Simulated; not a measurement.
# Calculated records

```
BiH3 (model cell, started as ReO3 type): from the cell to its phonons
1.0
     4.16283    0.00000    0.00000
     0.00000    4.16283    0.00000
     0.00000    0.00000    4.16283
Bi H
1 3
Direct
  0.00000 0.00000 0.00000
  0.50000 0.00000 0.00000
  0.00000 0.50000 0.00000
  0.00000 0.00000 0.50000
# method: DFT PBEsol, scalar-relativistic, plane waves, PAW
# program: unnamed code
# settings of one run: cutoff 420 eV, 12×12×12 k-mesh, 4×4×4 q-mesh, Methfessel-Paxton occupations, smearing width 0.2 eV
# cost: 5 runs, 12 min in all on 4 threads of Arm Neoverse V2, shared host (the runs of this entry)
# notes: The structure was built from a prototype and need not be the compound’s stable phase. The program’s warnings: eigensolver not converged and vibrations at or below zero. With no gap, or one that is small against the smearing, the frequencies hang on the k mesh and the smearing, most of all near Kohn anomalies. Spin-orbit coupling is left out, which can matter for the heavy elements here. A phonon run warned that its eigensolver left some bands unconverged in a pass. The starting cell was built on a prototype and not taken from a measurement, so the phase need not exist. These are harmonic frequencies at zero temperature: [rest of the remark cut]
# space group after relaxation (within 0.01 Å): Pm-3m
# volume per atom: 18.0 Å³
# electronic character: no gap on this mesh
# highest optical mode at the zone centre (no LO-TO term): 476 cm⁻¹
# lowest optical zone-centre mode: -1284 cm⁻¹
# lowest mode on the q mesh (acoustic modes at Γ apart): -1377 cm⁻¹
# highest frequency on the path or at a solved wavevector: 1522 cm⁻¹
# imaginary modes on the 4×4×4 q mesh: yes
```

[Logs are printed without paths, hosts, clocks, repeated set-up lines and the standing remarks that a program may print on its own settings, such as how far it seeks lower states.]

[Hosts, paths, dates, database ids (printed as entryN), source tags and the programs' standing remarks are cut or masked in the printed files.]
